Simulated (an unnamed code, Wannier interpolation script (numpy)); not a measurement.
# Spin Hall response of 1T WSe2 monolayer

Wanted: a Wannier model of 1T WSe2 monolayer with spin–orbit coupling and its spin Hall conductivity.

Calculated with the unnamed code; PBE with U = 6 eV on W, plane waves, spinors with spin–orbit coupling; Wannier interpolation.

## Step 1: Set-up

The cell holds 3 atoms: 1 W and 2 Se. Cell: a = 3.869 Å, b = 3.869 Å, c = 16.250 Å, α = 90.0°, β = 90.0°, γ = 120.0°. own sheet built from covalent radii, 13 A of vacuum; start for a relaxation. Vacuum lies along c.

 

## Step 2: Coarse relaxation

The built sheet is only a guess, so atoms and in-plane cell are relaxed first, cheaply: no spin–orbit coupling and a coarse mesh. The height of the cell is held.

Input file input.yaml:

```yaml
crystal:
  lattice:
    - [3.86904, 0.0, 0.0]
    - [-1.93452, 3.350687, 0.0]
    - [0.0, 0.0, 16.25]
  atoms:
    - { symbol: W, position: [0.0, 0.0, 0.5] }
    - { symbol: Se, position: [0.33333333, 0.66666667, 0.60013315] }
    - { symbol: Se, position: [0.66666667, 0.33333333, 0.39986685] }
kpoints:
  mp_grid: { grid: [5, 5, 1] }
scf:
  occupations: { method: fermi_dirac, width: 0.05 }
  max_iter: 100
hamiltonian:
  xc: pbe
relax:
  adjacent_minimum: "off"
  f_tol: 0.05
  max_steps: 40
  cell: { fix: [c, alpha, beta] }
```

Run with:

```sh
dft run input.yaml --threads 4 --pin off --max-ram 10240MiB --backend cpu --events-out ev --progress --plain --runs-dir out
```

Numbers of over 12 decimals in the logs are rounded to 6 here.

The program printed:

```text
Engine: dft, aarch64-unknown-linux-gnu
Pseudopotentials: kind: paw
Pseudopotential: W, paw, valence charge 14, recommended cutoff 420 eV (normal), W.paw
Pseudopotential: Se, paw, valence charge 16, recommended cutoff 420 eV (normal), Se.paw
Functional definition: PBE
  parameter kappa = 0.804
  parameter beta = 0.066725
  exchange = pbe_x(kappa = kappa, mu = beta*pi^2/3)
[...]
F+E_penalty+E_count = -21323.85391733 eV   max|allowed force component| = 5.934e-3 eV/Å   (the final SCF, on the basis selected at the relaxed cell)
  cell:  # Å, volume = 154.1288 Å³
    - [3.309405, 0, 0]
    - [-1.654702, 2.866029, 0]
    - [0, 0, 16.25]
  atoms:
    - { symbol: W, position: [0, 0, 0.5] }
    - { symbol: Se, position: [0.333333, 0.666667, 0.605060] }
    - { symbol: Se, position: [0.666667, 0.333333, 0.394940] }
[key lines of the parts left out:]
SCF converged after 6 iterations
Free energy (F): -21323.853917 eV
Fermi energy:    2.509861 eV
P = ⅓ Tr σ = -0.0153 GPa (-0.153 kbar)
```

Run time: 5.5 s. Hardware: 4 threads of Arm Neoverse V1, shared host; peak memory 0.49 GiB; 17 s of CPU time.

Relaxation path:

```
step  energy less that of the first step (eV)  largest force component (eV/Å)  pressure (GPa)  volume (Å³)
   1                                   0.0000                          1.9090           -6.37       210.66
   2                                  -0.7887                          0.4265           -1.88       197.62
   3                                  -1.1828                          0.4255           -0.75       178.28
   4                                  -1.3857                          0.0612           -0.75       159.88
   5                                  -1.3927                          0.0212            0.66       149.98
   6                                  -1.4037                          0.0198           -0.04       154.82
   7                                  -1.4040                          0.0069           -0.01       154.13
  8*                                  -1.4022                          0.0059           -0.02       154.13
```

Relaxation steps marked * repeat the geometry before them on a plane-wave basis chosen anew for their cell, so energy and pressure can jump there.

Forces are held to the 12 operations that the run works with; a distortion that breaks them can't arise in this run.

```
cell as run  before  after   change
      a (Å)   3.869  3.309  -14.5 %
      b (Å)   3.869  3.309  -14.5 %
```

The atoms that moved most (Å, along periodic axes as changes of fractional coordinates times the final cell, across vacuum about the mean position):

```
atom     dx     dy      dz  length
 Se3  0.000  0.000  -0.080   0.080
 Se2  0.000  0.000   0.080   0.080
```

The relaxed structure:

```xyz
3
Lattice="3.3094 0.0000 0.0000 -1.6547 2.8660 0.0000 0.0000 0.0000 16.2500" Properties=species:S:1:pos:R:3
W     0.0000    0.0000    8.1250
Se    0.0000    1.9107    9.8322
Se    1.6547    0.9553    6.4178
```

## Step 3: Relaxation

A finer mesh and a tighter force limit carry the relaxation on; a new start also renews the basis for the changed cell.

Input file input.yaml:

```yaml
crystal:
  lattice:
    - [3.3094048462, 0.0, 0.0]
    - [-1.6547024231, 2.8660286683, 0.0]
    - [0.0, 0.0, 16.25]
  atoms:
    - { symbol: W, position: [0.0, 0.0, 0.5] }
    - { symbol: Se, position: [0.3333333333, 0.6666666667, 0.6050604534] }
    - { symbol: Se, position: [0.6666666667, 0.3333333333, 0.3949395466] }
kpoints:
  mp_grid: { grid: [8, 8, 1] }
scf:
  occupations: { method: fermi_dirac, width: 0.05 }
  max_iter: 100
hamiltonian:
  xc: pbe
relax:
  adjacent_minimum: "off"
  f_tol: 0.01
  max_steps: 60
  cell: { fix: [c, alpha, beta] }
```

The program printed:

```text
[...]
Crystal: 3 atoms, lattice volume = 154.129 Å³
Basis set: ecut = 420 eV, 3043 PW (Γ), exchange–correlation on 48×48×240 points (8 copies of the dense FFT grid, shifted against one another)
Bands: 28, of which v1, the nominal top of the filled ones, is band 23 counted from 1 (22 counted from 0)
Symmetry: 12 space group operations
[...]
k-points: 10 of 64
[...]
0.000000       0.000000       0.005989
  P = ⅓ Tr σ = 0.0017 GPa (0.017 kbar)
--- Relaxed structure (3 steps of the walk, 3 accepted, 1 SCFs on fresh bases) ---
[...]
cell:  # Å, volume = 152.2421 Å³
    - [3.289087, 0, 0]
    - [-1.644544, 2.848433, 0]
    - [0, 0, 16.25]
  atoms:
    - { symbol: W, position: [0, 0, 0.500000] }
    - { symbol: Se, position: [0.333333, 0.666667, 0.606192] }
    - { symbol: Se, position: [0.666667, 0.333333, 0.393808] }
[key lines of the parts left out:]
SCF converged after 5 iterations
Free energy (F): -21323.865626 eV
Fermi energy:    2.783772 eV
```

Wall time 2.6 s (4 threads); peak memory 0.46 GiB.

The steps of the relaxation:

```
step  energy less that of the first step (eV)  largest force component (eV/Å)  pressure (GPa)  volume (Å³)
   1                                   0.0000                          0.0921            0.06       154.13
   2                                  -0.0020                          0.0786           -0.21       152.36
   3                                  -0.0025                          0.0015            0.00       152.24
  4*                                  -0.0023                          0.0017            0.00       152.24
```

Relaxation steps marked * repeat the geometry before them on a plane-wave basis chosen anew for their cell, so energy and pressure can jump there.

The run keeps the 12 symmetry operations that it works with, so distortions that break them were not tested.

```
cell as run  before  after  change
      a (Å)   3.309  3.289  -0.6 %
      b (Å)   3.309  3.289  -0.6 %
```

The atoms that moved most (Å, along periodic axes as changes of fractional coordinates times the final cell, across vacuum about the mean position):

```
atom     dx     dy      dz  length
 Se2  0.000  0.000   0.018   0.018
 Se3  0.000  0.000  -0.018   0.018
```

The relaxed structure:

```xyz
3
Lattice="3.2891 0.0000 0.0000 -1.6445 2.8484 0.0000 0.0000 0.0000 16.2500" Properties=species:S:1:pos:R:3
W     0.0000    0.0000    8.1250
Se    0.0000    1.8990    9.8506
Se    1.6445    0.9495    6.3994
```

## Step 4: SCF on spinors

Without spin–orbit coupling the spin Hall conductivity of a non-magnetic crystal vanishes, so the run uses two-component states. It also sets the energy scale for the windows of the Wannier step. A path through the zone is solved too, as a test for the model.

Input file input.yaml:

```yaml
crystal:
  lattice:
    - [3.2890873008, 0.0, 0.0]
    - [-1.6445436504, 2.8484331577, 0.0]
    - [0.0, 0.0, 16.25]
  atoms:
    - { symbol: W, position: [0.0, 0.0, 0.5] }
    - { symbol: Se, position: [0.3333333333, 0.6666666667, 0.6061920935] }
    - { symbol: Se, position: [0.6666666667, 0.3333333333, 0.3938079065] }
kpoints:
  mp_grid: { grid: [7, 7, 1] }
  band_path:
    path:
      - [0.0, 0.0, 0.0]
      - [0.5, 0.0, 0.0]
      - [0.3333333333, 0.3333333333, 0.0]
      - [0.0, 0.0, 0.0]
    npoints: 15
scf:
  occupations: { method: fermi_dirac, width: 0.05 }
  n_extra_bands: 12
  max_iter: 120
hamiltonian:
  xc: pbe
  hubbard: { sites: [{ species: W, l: d, u_eff: 6.0 }], double_counting: amf }
magnetization:
  noncollinear: true
  spin_orbit: true
output:
  write_bands: true
  eigenvalues: true
checkpoint:
  write: ck
```

The program printed:

```text
W: projections on atomic orbitals take those of the free atom [Kr 4d10 4f14] 5s2 5p6 5d4 6s2, of charge +0.00 (hamiltonian.pseudopotentials.projection_atoms); the dataset's partial waves leave at most 1.4e-6 of an orbital's norm unspanned inside its sphere
Se: projections on atomic orbitals take those of the free atom [Ar] 3d10 4s2 4p4, of charge +0.00 (hamiltonian.pseudopotentials.projection_atoms); the dataset's partial waves leave at most 1.8e-9 of an orbital's norm unspanned inside its sphere
[...]
non-collinear run that drives no moment, with spin-orbit: no starting moment large enough to seed its density (crystal.atoms[].spin), no starting occupations that ask for one, no magnetisation constraint and no magnetic field, so the semilocal B_xc is pinned to zero
Crystal: 3 atoms, lattice volume = 152.242 Å³
Basis set: ecut = 420 eV, 3019 PW (Γ)
Bands: 58, of which v1, the nominal top of the filled ones, is band 46 counted from 1 (45 counted from 0)
Symmetry: 12 space group operations + 12 with time reversal
[...]
k-points: 8 of 49
Projection manifold: j_resolved (fully-relativistic pseudo-atomic orbitals)
[...]
SCF iter  15: F=-21349.290839 eV  HF=-21349.290839 eV  |F-HF|=6.23e-9  |Δ(HF+E_count)|=   5.13e-7  Δρ=3.23e-6  dr2=3.54e-8  dr2_m=0.00e0 (ungated)  ethr=2.17e-10  |M|=0.00e0 ∫|m|=0.00e0 μB  |m|>n=0.0e0 m-floor=0.0e0 τ_xc=0.0e0  ⟨swp⟩=11.0  Hψ=2019  notcnv=0
SCF 1 converged in 15 iterations: F = -21349.290839 eV  dr2 = 3.54e-8
[...]
NSCF: frozen V_eff on 46 k-points
SCF converged after 15 iterations
Magnetization: |M| = 0.0000 μB,  M = (+0.0000, +0.0000, +0.0000) μB
Absolute magnetization: 0.0000 μB (∫|m|)
  site 0: m = (+0.0000, +0.0000, +0.0000) μB, |m| = 0.0000 μB  (R = 1.06 Å)
  site 1: m = (+0.0000, +0.0000, +0.0000) μB, |m| = 0.0000 μB  (R = 1.06 Å)
  site 2: m = (+0.0000, +0.0000, +0.0000) μB, |m| = 0.0000 μB  (R = 1.06 Å)
Free energy (F): -21349.290839 eV
[...]
Internal energy: -21349.283673 eV  (E = F + TS)
E sigma→0 (E₀):  -21349.287256 eV
Entropy (-TS):   -0.007166 eV (-2.389 meV/atom)
Fermi energy:    2.752289 eV
[...]
DFT+U double counting: amf (around mean field; hamiltonian.hubbard.double_counting)
--- Hubbard shell moments (per corrected site; Tr N, ν in electrons; μ in μ_B) ---
  shell 0: Tr N=4.8912  μ_S=(+0.0000, +0.0000, +0.0000)  μ_L=(+0.0000, +0.0000, -0.0000)  μ=(+0.0000, +0.0000, -0.0000)  ν=0.2198 along (-0.000, +0.000, +1.000)
--- Band table (eV; the first three rows and the last of 8) ---
  k-point 0: bands = [... 42 lower, 1.5619, 1.5619, 2.8468, 2.8468, 3.1688, 3.1688, 3.2361, 3.2361, ... 8 higher]
  k-point 1: bands = [... 42 lower, 1.0833, 1.0833, 2.0084, 2.0084, 2.8690, 2.8690, 4.0164, 4.0164, ... 8 higher]
  k-point 2: bands = [... 42 lower, 0.1466, 0.1466, 1.5653, 1.5653, 3.1175, 3.1175, 4.5844, 4.5844, ... 8 higher]
  k-point 7: bands = [... 42 lower, -0.8648, -0.8648, 1.7801, 1.7801, 3.3761, 3.3761, 4.8929, 4.8929, ... 8 higher]
Occupation matrices written to <dir>
```

Wall time 26 s (4 threads); peak memory 1.2 GiB.

Reading the cycles: dr2 is the Hartree energy of the density residual (eV), the measure of convergence; HF is the Harris–Foulkes estimate of the energy, which meets the free energy F at convergence.

Read from the output:

| Property | Result |
| --- | --- |
| Fermi energy | 2.752 eV |

The run, held to time reversal, converged; its Fermi energy lies at 2.75 eV on this program's zero.

## Step 5: Topological invariants

The run restarts from the converged density, follows the filled states over planes of the zone, and reads parities where the symmetry of the state allows it.

input.yaml, the sections that differ from step 4:

```yaml
kpoints:
  mp_grid: { grid: [7, 7, 1] }
checkpoint:
  read: ck
output:
  topological_invariants: true
# crystal, scf, hamiltonian, magnetization: as in step 4
```

The program printed:

```text
[...]
Crystal: 3 atoms, lattice volume = 152.242 Å³
Basis set: ecut = 420 eV, 3019 PW (Γ)
Bands: 58, of which v1, the nominal top of the filled ones, is band 46 counted from 1 (45 counted from 0)
Symmetry: 12 space group operations + 12 with time reversal
[...]
k-points: 8 of 49
[...]
--- Topological invariants of the lowest 46 bands, as many as the electrons (of this functional, at the state reached) ---
  two sampled axes: the sheet's index is ν = 1
  bands 46 and 47 are separated throughout the plane, as estimated from the states at the SCF's k-points
  smallest direct gap kept (no minimum is searched for): 0.1264 eV, known to 1.0e-3 eV, at k = (0.0357, 0.9643, 0.0000) in reciprocal vectors
  plane       ν
  k3 = 0      1
[key lines of the parts left out:]
Converged-ψ floor refinement (derivative, response, wavefunction or occupation consumer): ⟨swp⟩=7.0  Hψ=3303  notcnv=0
SCF converged after 3 iterations
Magnetization: |M| = 0.0000 μB,  M = (+0.0000, +0.0000, +0.0000) μB
Free energy (F): -21349.290839 eV
Fermi energy:    2.752215 eV
```

It took 44 s on 4 threads; peak memory 1.3 GiB; 2.7 min of CPU time.

Planes of the zone:

```
normal   place  result
    b3  centre   ν = 1
```

Odd-parity filled bands at the time-reversal-invariant points:

```
              k  odd bands
(0.0, 0.0, 0.0)         22
(0.0, 0.5, 0.0)         24
(0.5, 0.0, 0.0)         24
(0.5, 0.5, 0.0)         24
```

The Z₂ index is 1: the filled bands are those of a quantum spin Hall system, with protected edge states across the direct gap. But these bands overlap the next ones in energy by 0.20 eV, so the system conducts: the index belongs to the lowest 46 bands, and no quantised response follows.

## Step 6: Wannier functions

The dense sums are done on a tight-binding model made from this coarse mesh. The frozen window covers the Fermi energy, where the model has to be best; the outer window reaches high to give the trial orbitals states to project on.

Trial orbitals: W 6s, W 5d, Se 4s and Se 4p (28 spinor functions). The windows are counted from the Fermi energy of the run before: outer to 10.8 eV above it, frozen to 3.0 eV.

Edit input.yaml of step 5 so:

```diff
@@ -24,2 +24,10 @@
 output:
-  topological_invariants: true
+  wannier:
+    kmesh: [5, 5, 1]
+    projections:
+      - { species: W, l: s, shell: 6 }
+      - { species: W, l: d, shell: 5 }
+      - { species: Se, l: s, shell: 4 }
+      - { species: Se, l: p, shell: 4 }
+    seedname: w
+    disentanglement: { window: [-12.8, 13.51], frozen_window: [-12.8, 5.75] }
```

The program printed:

```text
[...]
Crystal: 3 atoms, lattice volume = 152.242 Å³
Basis set: ecut = 420 eV, 3019 PW (Γ)
Bands: 58, of which v1, the nominal top of the filled ones, is band 46 counted from 1 (45 counted from 0)
Symmetry: 12 space group operations + 12 with time reversal
[...]
k-points: 8 of 49
Projection manifold: j_resolved (fully-relativistic pseudo-atomic orbitals)
[...]
SCF iter   3: F=-21349.290839 eV  HF=-21349.290839 eV  |F-HF|=1.45e-8  |Δ(HF+E_count)|=   3.09e-9  Δρ=2.49e-6  dr2=1.12e-8  dr2_m=0.00e0 (ungated)  ethr=1.10e-10  |M|=0.00e0 ∫|m|=0.00e0 μB  |m|>n=0.0e0 m-floor=0.0e0 τ_xc=0.0e0  ⟨swp⟩=1.0  Hψ=1058  notcnv=0
SCF 1 converged in 3 iterations: F = -21349.290839 eV  dr2 = 1.12e-8
[...]
WARN: eigensolver did not converge (k=0): 2 band(s) unlocked after 20 sweeps at ethr=2.69e-12 eV (storage-precision floor; scheduled 1.00e-12 eV) (lowest unlocked band 56, counted from 0; max residual 5.53e-5 eV among the unlocked bands, 5.53e-5 eV over every band; other slots of this pass that fall short are told together in one closing line; warning suppressed until the next SCF loop or pass starts)
WARN: eigensolver did not converge in 5 slots of this pass, the one above among them; of largest residual over every band (k=4): 4 band(s) unlocked (lowest unlocked band 54, counted from 0; max residual 1.55e-3 eV among the unlocked bands, 1.55e-3 eV over every band); of lowest unlocked band (k=1): band 54
the Wannier pass solved 7 of the 25 points of its mesh, and has the states at the others by symmetry: states obtained by the crystal's operations at points that were solved too leave a residual of 2.44e-13 eV (read by the count's bands and the next), within 1.11e-5 eV
[...]
SCF converged after 3 iterations
Magnetization: |M| = 0.0000 μB,  M = (+0.0000, +0.0000, +0.0000) μB
Absolute magnetization: 0.0000 μB (∫|m|)
  site 0: m = (+0.0000, +0.0000, +0.0000) μB, |m| = 0.0000 μB  (R = 1.06 Å)
  site 1: m = (+0.0000, +0.0000, +0.0000) μB, |m| = 0.0000 μB  (R = 1.06 Å)
  site 2: m = (+0.0000, +0.0000, +0.0000) μB, |m| = 0.0000 μB  (R = 1.06 Å)
Free energy (F): -21349.290839 eV
[...]
Internal energy: -21349.283673 eV  (E = F + TS)
E sigma→0 (E₀):  -21349.287256 eV
Entropy (-TS):   -0.007166 eV (-2.389 meV/atom)
Fermi energy:    2.752215 eV
[...]
DFT+U double counting: amf (around mean field; hamiltonian.hubbard.double_counting)
--- Hubbard shell moments (per corrected site; Tr N, ν in electrons; μ in μ_B) ---
  shell 0: Tr N=4.8913  μ_S=(+0.0000, +0.0000, +0.0000)  μ_L=(+0.0000, -0.0000, +0.0000)  μ=(+0.0000, -0.0000, +0.0000)  ν=0.2198 along (-0.000, +0.000, +1.000)
--- Band table (eV; the first three rows and the last of 8) ---
  k-point 0: bands = [... 42 lower, 1.5618, 1.5618, 2.8468, 2.8468, 3.1688, 3.1688, 3.2361, 3.2361, ... 8 higher]
  k-point 1: bands = [... 42 lower, 1.0832, 1.0832, 2.0083, 2.0083, 2.8690, 2.8690, 4.0164, 4.0164, ... 8 higher]
  k-point 2: bands = [... 42 lower, 0.1465, 0.1465, 1.5653, 1.5653, 3.1174, 3.1174, 4.5844, 4.5844, ... 8 higher]
  k-point 7: bands = [... 42 lower, -0.8649, -0.8649, 1.7800, 1.7800, 3.3760, 3.3760, 4.8928, 4.8928, ... 8 higher]
Occupation matrices written to <dir>
```

It took 20 s on 4 threads; peak memory 1 GiB; 73 s of CPU time.

The run warns that some states missed the solver's threshold; the test on the path below shows whether that reached the model.

The run wrote the overlaps, projections and energies for the next step.

(Part 1 of 2 ends here.)

[Logs and program files are shortened in this print: banners, set-up blocks, solver, clock and traceback lines can be left out without a mark of their own.]

[Logs are printed without paths, hosts, clocks, repeated set-up lines and the standing remarks that a program may print on its own settings, such as how far it seeks lower states.]

[Hosts, paths, dates, database ids (printed as entryN), source tags and the programs' standing remarks are cut or masked in the printed files.]

[Where a cell is said to come from a database of computed structures, the database is the Materials Project.]

[Lattice constants of own cells that a recipe calls measured were typed without a cited source.]
